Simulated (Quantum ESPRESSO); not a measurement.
## λ and ρ(T) of AlNi (Pm-3m) from pw.x, ph.x and EPW

How strongly do phonons scatter the electrons of AlNi (Pm-3m), and how dense must the meshes be?

Main program and level: Quantum ESPRESSO 7.5; DFT LDA, scalar-relativistic, plane waves, PseudoDojo 0.4.1 norm-conserving pseudopotentials.

## 1. Set-up

The structure is cubic, space group Pm-3m (No. 221). The conventional cell has a = 2.881 Å, b = 2.881 Å, c = 2.881 Å, α = 90.00°, β = 90.00°, γ = 90.00°. Al has 8 Ni at 2.50 Å nearest. Ni has 8 Al at 2.50 Å nearest. Farther neighbours are not listed.

## 2. Relaxation

The cell is relaxed under the functional used for all that follows.

Input file relax.in:

```
 &control
    calculation='vc-relax',
    prefix='x',
    outdir='./tmp',
    pseudo_dir='./pseudo',
    tprnfor=.true.,
    tstress=.true.,
    etot_conv_thr=1.0d-05,
    forc_conv_thr=4.0d-04,
 /
 &system
    ibrav=0,
    nat=2,
    ntyp=2,
    ecutwfc=98.0,
    occupations='smearing',
    smearing='mv',
    degauss=0.02,
 /
 &electrons
    conv_thr=1.0d-11,
 /
 &ions
 /
 &cell
    press_conv_thr=0.4,
 /
ATOMIC_SPECIES
 Al     26.9815  Al.upf
 Ni     58.6934  Ni.upf
CELL_PARAMETERS angstrom
     2.881000000    0.000000000    0.000000000
     0.000000000    2.881000000    0.000000000
     0.000000000    0.000000000    2.881000000
ATOMIC_POSITIONS crystal
 Al     0.000000000   0.000000000   0.000000000
 Ni     0.500000000   0.500000000   0.500000000
K_POINTS automatic
 8 8 8 0 0 0
```

Run with:

```sh
OMP_NUM_THREADS=1 mpirun -n 8 pw.x -nk 8 -in relax.in > relax.out
```

The program printed:

```text
Program PWSCF v.7.5

     This program is part of the open-source Quantum ESPRESSO suite
     for quantum simulation of materials; please cite
         "P. Giannozzi et al., J. Phys.:Condens. Matter 21 395502 (2009);
         "P. Giannozzi et al., J. Phys.:Condens. Matter 29 465901 (2017);
         "P. Giannozzi et al., J. Chem. Phys. 152 154105 (2020);
     in publications or presentations arising from this work. More details at

     Message from routine setup:
     using ibrav=0 with symmetry is DISCOURAGED, use correct ibrav instead

     G-vector sticks info
     --------------------
     sticks:   dense  smooth     PW     G-vecs:    dense   smooth      PW
     Sum         933     933    285                21247    21247    3575

     Using Slab Decomposition

     bravais-lattice index     =            0
     lattice parameter (alat)  =       5.4443  a.u.
     unit-cell volume          =     161.3713 (a.u.)^3
     number of atoms/cell      =            2
     number of atomic types    =            2
     number of electrons       =        21.00
     number of Kohn-Sham states=           15
     kinetic-energy cutoff     =      98.0000  Ry
     charge density cutoff     =     392.0000  Ry
     scf convergence threshold =      1.0E-11
     mixing beta               =       0.7000
     number of iterations used =            8  plain     mixing
     energy convergence thresh.=      1.0E-05
     force convergence thresh. =      4.0E-04
     press convergence thresh. =      4.0E-01
     Exchange-correlation= SLA  PW   NOGX NOGC
                           (   1   4   0   0   0   0   0)
     nstep                     =           50

     celldm(1)=   5.444301  celldm(2)=   0.000000  celldm(3)=   0.000000
     celldm(4)=   0.000000  celldm(5)=   0.000000  celldm(6)=   0.000000

     crystal axes: (cart. coord. in units of alat)
               a(1) = (   1.000000   0.000000   0.000000 )
               a(2) = (   0.000000   1.000000   0.000000 )
               a(3) = (   0.000000   0.000000   1.000000 )
[...]
estimated scf accuracy    <       0.00000174 Ry
     estimated scf accuracy    <          8.5E-09 Ry
     estimated scf accuracy    <          7.8E-09 Ry
     estimated scf accuracy    <          1.1E-09 Ry
     estimated scf accuracy    <          8.1E-11 Ry
     estimated scf accuracy    <          2.5E-11 Ry
     number of Kohn-Sham states=           15
     number of k points=    35  Marzari-Vanderbilt smearing, width (Ry)=  0.0200
     estimated scf accuracy    <       0.16105420 Ry
     estimated scf accuracy    <       1.51845214 Ry
     estimated scf accuracy    <       0.00320358 Ry
     estimated scf accuracy    <       0.00028342 Ry
     estimated scf accuracy    <       0.00003014 Ry
     estimated scf accuracy    <       0.00000493 Ry
     estimated scf accuracy    <       0.00000044 Ry
     estimated scf accuracy    <       0.00000001 Ry
     estimated scf accuracy    <          9.6E-09 Ry
     estimated scf accuracy    <          3.2E-10 Ry
     estimated scf accuracy    <          1.3E-10 Ry
     estimated scf accuracy    <          9.1E-13 Ry
     the Fermi energy is    14.6957 ev
!    total energy              =    -340.16389559 Ry
     estimated scf accuracy    <          1.7E-15 Ry
     convergence has been achieved in  13 iterations
          total   stress  (Ry/bohr**3)                   (kbar)     P=       -0.13
   JOB DONE.
```

It took 14 s on 8 MPI ranks of Arm Neoverse V2, shared host; 1.8 min of CPU time.

This run has no spin polarisation, although Ni can carry a moment.

Numbers from this step:

* free energy: -4628.1656 eV
* pressure: -0.01300 GPa
* volume per atom: 11.33 Å³/atom

The volume ends at 11.33 Å³ an atom, -5.2 % from the start.

## 3. Ground state

Linear response needs a tightly converged ground state.

Input file scf.in:

```
 &control
    calculation='scf',
    prefix='x',
    outdir='./tmp',
    pseudo_dir='./pseudo',
    tprnfor=.true.,
    tstress=.true.,
 /
 &system
    ibrav=0,
    nat=2,
    ntyp=2,
    ecutwfc=98.0,
    occupations='smearing',
    smearing='mv',
    degauss=0.02,
 /
 &electrons
    conv_thr=1.0d-12,
 /
ATOMIC_SPECIES
 Al     26.9815  Al.upf
 Ni     58.6934  Ni.upf
CELL_PARAMETERS angstrom
     2.829839600    0.000000000    0.000000000
     0.000000000    2.829839600    0.000000000
     0.000000000    0.000000000    2.829839600
ATOMIC_POSITIONS crystal
 Al     0.000000000   0.000000000   0.000000000
 Ni     0.500000000   0.500000000   0.500000000
K_POINTS automatic
 8 8 8 0 0 0
```

Run with:

```sh
OMP_NUM_THREADS=1 mpirun -n 8 pw.x -nk 8 -in scf.in > scf.out
```

The program printed:

```text
[banner, memory and clock lines left out]
[...]
number of Kohn-Sham states=           15
     number of k points=    35  Marzari-Vanderbilt smearing, width (Ry)=  0.0200
     estimated scf accuracy    <       0.16436599 Ry
     estimated scf accuracy    <       1.57291854 Ry
     estimated scf accuracy    <       0.00267701 Ry
     estimated scf accuracy    <       0.00033195 Ry
     estimated scf accuracy    <       0.00015719 Ry
     estimated scf accuracy    <       0.00002116 Ry
     estimated scf accuracy    <       0.00000510 Ry
     estimated scf accuracy    <       0.00000009 Ry
     estimated scf accuracy    <       0.00000002 Ry
     estimated scf accuracy    <          4.7E-09 Ry
     estimated scf accuracy    <          1.7E-10 Ry
     estimated scf accuracy    <          1.1E-10 Ry
     estimated scf accuracy    <          2.0E-12 Ry
     the Fermi energy is    14.6957 ev
!    total energy              =    -340.16389559 Ry
     estimated scf accuracy    <          1.2E-13 Ry
     convergence has been achieved in  14 iterations
          total   stress  (Ry/bohr**3)                   (kbar)     P=       -0.13
```

The job ended after 4 s (8 MPI ranks; 31 s of CPU time).

Numbers from this step:

```
Fermi energy : 14.70 eV
```

The Fermi level lies at 14.70 eV and the pressure is -0.013 GPa.

[end of part 1 of 4]

[The logs of pw.x and epw.x are selected lines.]

[Logs are printed without paths, hosts, clocks, repeated set-up lines and the standing remarks that a program may print on its own settings, such as how far it seeks lower states.]

[Hosts, paths, dates, database ids (printed as entryN), source tags and the programs' standing remarks are cut or masked in the printed files.]
